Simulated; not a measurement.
# SrHgGeSe4 (Ama2): the dielectric response by several routes

Aim: the electronic dielectric constant of SrHgGeSe4 (Ama2) by perturbation theory, a sum over states and the RPA step of G0W0.

Main program and level: unnamed code; linear response on PBE, plane waves, PAW.

### 1. Starting point

It takes space group Ama2 (No. 40, orthorhombic). Conventional cell: a = 10.838 Å, b = 10.746 Å, c = 6.638 Å, α = 90.00°, β = 90.00°, γ = 90.00°. Nearest to Sr lie 8 Se at 3.15 to 3.28 Å. Ge has 4 Se at 2.35 to 2.42 Å nearest. Nearest to Hg lie 4 Se at 2.57 to 2.83 Å. Se has 1 Ge at 2.39 Å and 1 Hg at 2.74 Å and 2 Sr at 3.28 Å nearest. Se has 1 Ge at 2.42 Å and 1 Hg at 2.57 Å and 2 Sr at 3.15 Å nearest. Se has 1 Ge at 2.35 Å and 1 Hg at 2.83 Å and 2 Sr at 3.18 Å nearest. Farther neighbours and most contacts between anions are not listed.

Geometry: measured cell, ions relaxed with PBE. The runs that relaxed it are not among those shown. Spin-orbit coupling is left out unless a step names it.

### 2. Response to a homogeneous field

The response to a uniform field gives ε∞, a yardstick for the screening that GW builds on its mesh.

This step: dielectric response by perturbation theory, PBE, plane waves, PAW; PAW set soft_1.

File input.yaml:

```yaml
crystal:
  lattice:
    - [10.8375, 0.0, 0.0]
    - [0.0, 5.3728, 3.31885]
    - [0.0, -5.3728, 3.31885]
  atoms:
    - { symbol: Sr, position: [0.0, 0.2560433466, 0.2560433466] }
    - { symbol: Sr, position: [0.5, 0.2560433466, 0.2560433466] }
    - { symbol: Ge, position: [0.25, 0.9567885199, 0.5195787844] }
    - { symbol: Ge, position: [0.75, 0.5195787844, 0.9567885199] }
    - { symbol: Hg, position: [0.25, 0.5280692319, 0.8556187453] }
    - { symbol: Hg, position: [0.75, 0.8556187453, 0.5280692319] }
    - { symbol: Se, position: [0.0730524407, 0.1828143308, 0.7237791204] }
    - { symbol: Se, position: [0.9269475593, 0.7237791204, 0.1828143308] }
    - { symbol: Se, position: [0.4269475593, 0.1828143308, 0.7237791204] }
    - { symbol: Se, position: [0.5730524407, 0.7237791204, 0.1828143308] }
    - { symbol: Se, position: [0.25, 0.9728837483, 0.1441951116] }
    - { symbol: Se, position: [0.75, 0.1441951116, 0.9728837483] }
    - { symbol: Se, position: [0.25, 0.5501429265, 0.4178893364] }
    - { symbol: Se, position: [0.75, 0.4178893364, 0.5501429265] }
kpoints:
  mp_grid: { grid: [2, 4, 4] }
hamiltonian:
  xc: pbe
  pseudopotentials: { kind: paw, paw: { folder: soft_1 } }
scf:
  occupations: { method: fixed }
dielectric: {}
```

On the command line:

```console
> dft run input.yaml --threads 2 --pin off --max-ram 92160MiB --backend cuda --events-out ev --progress --plain --runs-dir out --devices 1 --max-vram 13GiB
```

Numbers of over 12 decimals in the logs are rounded to 6 here.

The log of the run:

```text
GPUs: using 1 of 1 available (devices: 1).
Engine: dft, x86_64-unknown-linux-gnu
Pseudopotentials: kind: paw
Pseudopotential: Sr, paw, valence charge 10, recommended cutoff 420 eV (normal), soft_1/Sr.paw
Pseudopotential: Ge, paw, valence charge 14, recommended cutoff 420 eV (normal), soft_1/Ge.paw
Pseudopotential: Hg, paw, valence charge 20, recommended cutoff 420 eV (normal), soft_1/Hg.paw
Pseudopotential: Se, paw, valence charge 16, recommended cutoff 420 eV (normal), soft_1/Se.paw
Functional definition: PBE
  parameter kappa = 0.804
  parameter beta = 0.066725
  exchange = pbe_x(kappa = kappa, mu = beta*pi^2/3)
  correlation = pbe_c(beta = beta)
device memory: the entry about to start is reckoned to put 4.5 GiB on a device that reports 43.6 GiB free (of which the cap on the GPU budget leaves the run 13.0 GiB)
GPU FFT provider: cuFFT
GPU libraries: cuBLAS 13.8.2, cuFFT 12.4.0, cuSOLVER 12.3.4
Crystal: 14 atoms, lattice volume = 386.498 Å³
Basis set: ecut = 420 eV, 7535 PW (Γ), exchange–correlation on 160×90×90 points (8 copies of the dense FFT grid, shifted against one another)
Bands: 130, of which v1, the nominal top of the filled ones, is band 108 counted from 1 (107 counted from 0)
Symmetry: 4 space group operations
k-points: 20 of 32 (irreducible under 1 space group operation, time reversal used)
Non-local potential: Sr, projectors of the file, l = 0: 3, l = 1: 2, l = 2: 2
Non-local potential: Ge, projectors of the file, l = 0: 2, l = 1: 2, l = 2: 3, l = 3: 1
Non-local potential: Hg, projectors of the file, l = 0: 3, l = 1: 2, l = 2: 2, l = 3: 1
Non-local potential: Se, projectors of the file, l = 0: 2, l = 1: 2, l = 2: 3, l = 3: 1
PAW form: soft (Blöchl's): semilocal exchange-correlation on the pseudo side does not see the compensation charge
PAW one-centre angular grid: Sr, 110 points (default); XC on 64 Gauss nodes
PAW one-centre angular grid: Ge, 590 points (default); XC on 64 Gauss nodes
PAW one-centre angular grid: Hg, 590 points (default); XC on 64 Gauss nodes
PAW one-centre angular grid: Se, 590 points (default); XC on 64 Gauss nodes
Initial density: superposition of atomic densities (chi_scale 0.1, normalization cell, long waves kept (reshape's long-wave potential 0.01 eV rms))
Initial wavefunctions: pseudopotential atomic-orbital guess
GPU buffer pool allocated for 162000 grid points (all kernels)
GPU transforms: local potential and band sums: pruned to the plane-wave sphere, on 75×45×45
Functional: x = pbe(κ = 0.804, μ = 0.219515), c = pbe(β = 0.066725)
SCF iter   1: F=—  HF=-87077.251404 eV  |F-HF|=—  |Δ(HF+E_count)|=         —  Δρ=4.06e-2  dr2=1.17e1  ethr=3.10e-3  ⟨swp⟩=6.5  Hψ=8477  notcnv=0  defer=384
preconditioner: auto → Resta (q_TF=auto, 2.476 Å⁻¹)  ε∞=4.6  [insulator: Δε(μ)=0.895 eV  Ē_g=9.093 eV  n_scr=98 (ndim 8)  ℏωp=17.3 eV  f_vac=0.062  ε∞_Penn≈4.6]
SCF iter   2: F=—  HF=-87074.197079 eV  |F-HF|=—  |Δ(HF+E_count)|=    3.05e0  Δρ=2.08e-2  dr2=2.94e0  ethr=3.10e-3  ⟨swp⟩=3.1  Hψ=3637  notcnv=0  defer=370
SCF iter   3: F=—  HF=-87073.177153 eV  |F-HF|=—  |Δ(HF+E_count)|=    1.02e0  Δρ=5.13e-3  dr2=1.72e-1  ethr=1.36e-3  ⟨swp⟩=3.2  Hψ=3929  notcnv=0  defer=392
SCF iter   4: F=—  HF=-87073.122143 eV  |F-HF|=—  |Δ(HF+E_count)|=   5.50e-2  Δρ=2.28e-3  dr2=3.25e-2  ethr=7.95e-5  ⟨swp⟩=2.9  Hψ=5005  notcnv=0  defer=400
SCF iter   5: F=—  HF=-87073.122380 eV  |F-HF|=—  |Δ(HF+E_count)|=   2.37e-4  Δρ=7.71e-4  dr2=3.46e-3  ethr=1.51e-5  ⟨swp⟩=3.0  Hψ=4328  notcnv=0  defer=400
SCF iter   6: F=—  HF=-87073.125215 eV  |F-HF|=—  |Δ(HF+E_count)|=   2.83e-3  Δρ=3.06e-4  dr2=6.78e-4  ethr=1.60e-6  ⟨swp⟩=2.0  Hψ=3448  notcnv=0  defer=400
SCF iter   7: F=—  HF=-87073.124880 eV  |F-HF|=—  |Δ(HF+E_count)|=   3.35e-4  Δρ=1.43e-4  dr2=1.78e-4  ethr=3.14e-7  ⟨swp⟩=2.0  Hψ=3927  notcnv=0  defer=400
SCF iter   8: F=—  HF=-87073.125058 eV  |F-HF|=—  |Δ(HF+E_count)|=   1.78e-4  Δρ=6.15e-5  dr2=3.27e-5  ethr=8.22e-8  ⟨swp⟩=2.0  Hψ=3410  notcnv=0  defer=388
SCF iter   9: F=—  HF=-87073.125909 eV  |F-HF|=—  |Δ(HF+E_count)|=   8.51e-4  Δρ=2.64e-5  dr2=4.85e-6  ethr=1.51e-8  ⟨swp⟩=2.2  Hψ=4490  notcnv=0  defer=355
SCF iter  10: F=—  HF=-87073.125917 eV  |F-HF|=—  |Δ(HF+E_count)|=   8.14e-6  Δρ=7.67e-6  dr2=3.31e-7  ethr=2.24e-9  ⟨swp⟩=2.3  Hψ=4374  notcnv=0  defer=356
SCF iter  11: F=—  HF=-87073.125918 eV  |F-HF|=—  |Δ(HF+E_count)|=   5.90e-7  Δρ=3.22e-6  dr2=7.27e-8  ethr=1.53e-10  ⟨swp⟩=2.0  Hψ=4293  notcnv=0  defer=357
SCF iter  12: F=—  HF=-87073.125918 eV  |F-HF|=—  |Δ(HF+E_count)|=   1.31e-9  Δρ=1.32e-6  dr2=8.48e-9  ethr=3.37e-11  ⟨swp⟩=2.0  Hψ=4248  notcnv=0  defer=357
SCF iter  13: F=—  HF=-87073.125918 eV  |F-HF|=—  |Δ(HF+E_count)|=   1.54e-8  Δρ=4.26e-7  dr2=8.47e-10  ethr=3.93e-12  ⟨swp⟩=2.0  Hψ=4016  notcnv=0  defer=358
SCF iter  14: F=-87073.125918 eV  HF=-87073.125918 eV  |F-HF|=2.91e-11  |Δ(HF+E_count)|=   2.14e-9  Δρ=1.10e-7  dr2=6.41e-11  ethr=1.00e-12  ⟨swp⟩=11.9  Hψ=13436  notcnv=0
SCF 1 converged in 14 iterations: F = -87073.125918 eV  dr2 = 6.41e-11
  greatest PAW one-centre occupation: 1.000 electrons in one spin orbital (limit 2), on the Hg atom at site 5 (counted from 0), in its partial waves of l = 0
the response reads at least the filled bands of the reference SCF and the lowest empty band at each k-point, and that SCF's band table does not vouch for those bands. The notice of the band table in this run's record says why
device memory: the entry about to start is reckoned to put 1.5 GiB on a device that reports 46.7 GiB free (of which the cap on the GPU budget leaves the run 12.7 GiB)
NSCF: frozen V_eff on 1 k-points
device memory: the entry about to start is reckoned to put 1.5 GiB on a device that reports 51.6 GiB free (of which the cap on the GPU budget leaves the run 12.7 GiB)
NSCF: frozen V_eff on 1 k-points
device memory: the entry about to start is reckoned to put 0.1 GiB (of the 0.4 GiB reckoned in all, the device holds 0.3 GiB already) on a device that reports 51.6 GiB free (of which the cap on the GPU budget leaves the run 12.7 GiB)
device memory: the entry about to start is reckoned to put 5.1 GiB (of the 5.5 GiB reckoned in all, the device holds 0.3 GiB already) on a device that reports 52.1 GiB free (of which the cap on the GPU budget leaves the run 12.7 GiB)
DFPT response loops at Γ: preconditioner auto → Resta (q_TF=auto, 2.476 Å⁻¹)  ε∞=7.4 (no band partly filled); β = 1.00, the filter's whole step (`scf.mixing.beta` (0.50) is not read by the response loops at its default; to damp them type it under 1.00, their step now; it binds the ground state too); Broyden in place of MSR1
── the response to a field inside a basis, on 6×10×10 k-points: an SCF that follows is theirs, and a resumed run solves both again ──
device memory: the entry about to start is reckoned to put 2.9 GiB on a device that reports 57.9 GiB free (of which the cap on the GPU budget leaves the run 12.5 GiB)
GPU FFT provider: cuFFT
GPU libraries: cuBLAS 13.8.2, cuFFT 12.4.0, cuSOLVER 12.3.4
Bands: 109, of which v1, the nominal top of the filled ones, is band 108 counted from 1 (107 counted from 0)
k-points: 90 of 600 (time reversal used)
Initial density: handed on by an earlier stage of this run
Initial wavefunctions: pseudopotential atomic-orbital guess (no wavefunctions were taken with the density)
GPU buffer pool allocated for 162000 grid points (all kernels)
GPU transforms: band sums: pruned to the plane-wave sphere, on 75×45×45
Eigensolver: Dense (90 Hₖ)
SCF iter   1: F=—  HF=-87072.862635 eV  |F-HF|=—  |Δ(HF+E_count)|=         —  Δρ=4.06e-4  dr2=1.91e-4  ethr=1.00e-1
preconditioner: auto → Resta (q_TF=auto, 2.476 Å⁻¹)  ε∞=6.0  [insulator: Δε(μ)=1.180 eV  Ē_g=8.303 eV  n_scr=98 (ndim 8)  ℏωp=18.5 eV  f_vac=0.089  ε∞_Penn≈6.0]
SCF iter   2: F=—  HF=-87072.862742 eV  |F-HF|=—  |Δ(HF+E_count)|=   1.07e-4  Δρ=2.26e-4  dr2=6.76e-5  ethr=8.84e-8
SCF iter   3: F=—  HF=-87072.862803 eV  |F-HF|=—  |Δ(HF+E_count)|=   6.15e-5  Δρ=4.84e-5  dr2=6.52e-6  ethr=3.13e-8
SCF iter   4: F=—  HF=-87072.862805 eV  |F-HF|=—  |Δ(HF+E_count)|=   1.25e-6  Δρ=1.27e-5  dr2=8.41e-7  ethr=3.02e-9
SCF iter   5: F=-87072.862805 eV  HF=-87072.862805 eV  |F-HF|=5.04e-8  |Δ(HF+E_count)|=   5.36e-7  Δρ=3.58e-6  dr2=9.01e-8  ethr=3.89e-10
SCF 1 converged in 5 iterations: F = -87072.862805 eV  dr2 = 9.01e-8
device memory: the entry about to start is reckoned to put 0.1 GiB (of the 1.9 GiB reckoned in all, the device holds 1.8 GiB already) on a device that reports 54.0 GiB free (of which the cap on the GPU budget leaves the run 10.9 GiB)
device memory: the entry about to start is reckoned to put 11.4 GiB (of the 11.5 GiB reckoned in all, the device holds 0.1 GiB already) on a device that reports 61.0 GiB free (of which the cap on the GPU budget leaves the run 12.1 GiB)
DFPT response loops at Γ: preconditioner auto → Resta (q_TF=auto, 2.476 Å⁻¹)  ε∞=7.1 (no band partly filled); β = 1.00, the filter's whole step (`scf.mixing.beta` (0.50) is not read by the response loops at its default; to damp them type it under 1.00, their step now; it binds the ground state too); Broyden in place of MSR1
SCF converged after 14 iterations
Free energy (F): -87073.125918 eV
Harris-Foulkes:  -87073.125918 eV  (|F-HF|=2.91e-11)
Internal energy: -87073.125918 eV  (E = F + TS)
E sigma→0 (E₀):  -87073.125918 eV
Fermi energy:    7.345580 eV
--- Per-component energies (eV) ---
  E_band       = -4663.876909
  E_kinetic    = 2688.143556
  E_local      = -36331.413621  (includes V_loc(G=0)·N_el)
  E_nonlocal   = -1765.284019
  E_hartree    = 17748.850013
  E_xc         = -1596.773887
  E_vxc        = -1665.359801  (∫ρ·V_xc dr)
  E_paw        = -46364.831126  (= ΣΔE_a)
  E_vpaw       = -3087.660479  (= ΣTr[D̂ρ^β])
  E_aug_tail   = -0.001997  (compensation charges beyond the density's cutoff)
  E_ewald      = -21451.814837
  E_smearing   = -0.000000  (= −TS)
  E_closure    = 0.000000  (closes the sum)
  Σ components = -87073.125918   (vs F -87073.125918, Δ=0.00e0)
--- Band table (eV; the first three rows and the last of 20) ---
  k-point 0: bands = [... 104 lower, 6.7826, 6.8014, 6.8800, 6.9265, 8.7161, 9.2278, 9.6713, 10.1798, ... 18 higher]
  k-point 1: bands = [... 104 lower, 6.4175, 6.6322, 6.7617, 6.9232, 8.6039, 9.3892, 9.7505, 10.2206, ... 18 higher]
  k-point 2: bands = [... 104 lower, 6.3774, 6.6323, 6.6963, 6.7484, 8.7042, 9.3255, 9.4417, 10.0280, ... 18 higher]
  k-point 19: bands = [... 104 lower, 6.5275, 6.5275, 7.1981, 7.1981, 9.0328, 9.0328, 10.0680, 10.0680, ... 18 higher]
--- Dielectric response (ions clamped): 3 representative field directions + reference, inside a basis on a mesh of 600 k-points (Σ response iterations 21) ---
  ε∞ (high-frequency dielectric tensor):
        6.553184    -0.000000    -0.000000
       -0.000000     7.649440     0.000000
       -0.000000     0.000000     9.873693
  Born effective charges Z* (e; rows j = field, columns β = displacement):
    site 0:
         3.02608   -0.12248   -0.00000
        -0.27832    2.74859    0.00000
        -0.00000    0.00000    2.20638
    site 1:
         3.02608    0.12248   -0.00000
         0.27832    2.74859   -0.00000
        -0.00000   -0.00000    2.20638
    site 2:
         2.00439   -0.00000   -0.00000
        -0.00000    2.88675    0.97538
         0.00000   -0.16691    3.30825
    site 3:
         2.00439   -0.00000    0.00000
        -0.00000    2.88675   -0.97538
        -0.00000    0.16691    3.30825
    site 4:
         1.82815   -0.00000    0.00000
        -0.00000    2.63415   -0.23480
        -0.00000    0.45233    3.14908
    site 5:
         1.82815   -0.00000   -0.00000
        -0.00000    2.63415    0.23480
         0.00000   -0.45233    3.14908
    site 6:
        -1.85680   -0.28289   -0.36638
        -0.13641   -1.92497   -0.03849
         0.27865    0.11756   -2.11422
    site 7:
        -1.85680   -0.28289    0.36638
        -0.13641   -1.92497    0.03849
        -0.27865   -0.11756   -2.11422
    site 8:
        -1.85680    0.28289    0.36638
         0.13641   -1.92497   -0.03849
        -0.27865    0.11756   -2.11422
    site 9:
        -1.85680    0.28289   -0.36638
         0.13641   -1.92497    0.03849
         0.27865   -0.11756   -2.11422
    site 10:
        -1.61338    0.00000    0.00000
         0.00000   -1.84695   -0.27268
        -0.00000    0.24133   -2.55009
    site 11:
        -1.61338    0.00000   -0.00000
         0.00000   -1.84695    0.27268
         0.00000   -0.24133   -2.55009
    site 12:
        -1.53163    0.00000    0.00000
         0.00000   -2.57258   -0.06759
         0.00000   -0.27012   -1.88517
    site 13:
        -1.53163    0.00000    0.00000
         0.00000   -2.57258    0.06759
         0.00000    0.27012   -1.88517
  Z* charge neutrality: 6.686e-3 e pre-enforcement
  solved inside a basis spanned on kpoints, on 6×10×10 k-points, taken by the longest dipole's decay: ε∞ is read to err by 5.1e-2, Z* by 1.2e-1 e (field_mesh: kpoints solves on kpoints); Z* is corrected for what the basis lacks
```

The job ended after 7 min (1 × NVIDIA H100 80GB HBM3 (shared by 6 runs) with 2 threads of AMD EPYC 7R13 (Zen 3), shared host; peak memory 13 GiB).

In the SCF lines HF is the Harris–Foulkes energy and dr2 the Hartree energy of the density residual, in eV; the loop may stop once dr2 is under the threshold and the program's other checks hold. Hψ counts applications of the Hamiltonian.

This step gave:

```yaml
stated_error_of_eps_infinity: 0.051
```

One over ε∞ averages 0.13, well under the quarter of exact exchange in PBE0, which by this rule of thumb may open the gap too far.

High-frequency dielectric tensor:

```
6.55 0.00 0.00
0.00 7.65 0.00
0.00 0.00 9.87
```

Born effective charge (e), principal values of the symmetric part by kind of site:

```csv
atom,atoms with these values,low,middle,high,mean
Sr1,2,2.21,2.64,3.13,2.66
Ge3,2,2.00,2.64,3.55,2.73
Hg5,2,1.83,2.61,3.17,2.54
Se7,4,-2.12,-2.10,-1.67,-1.97
Se11,2,-2.55,-1.85,-1.61,-2.00
Se13,2,-2.61,-1.85,-1.53,-2.00
```

In full for Se7:

```
-1.86 -0.28 -0.37
-0.14 -1.92 -0.04
 0.28  0.12 -2.11
```

[end of part 1 of 2]

[Paths, hosts, dates, memory and timing lines, banners, echoed tables and standing remarks are left out of the program output.]

[Logs are printed without paths, hosts, clocks, repeated set-up lines and the standing remarks that a program may print on its own settings, such as how far it seeks lower states.]

[Runs of the session that timed out or met a known fault of the program may be left out.]

[Cells called generated may have been cut or substituted from an entry of the Crystallography Open Database or the Materials Project.]

[Hosts, paths, dates, database ids (printed as entryN), source tags and the programs' standing remarks are cut or masked in the printed files.]
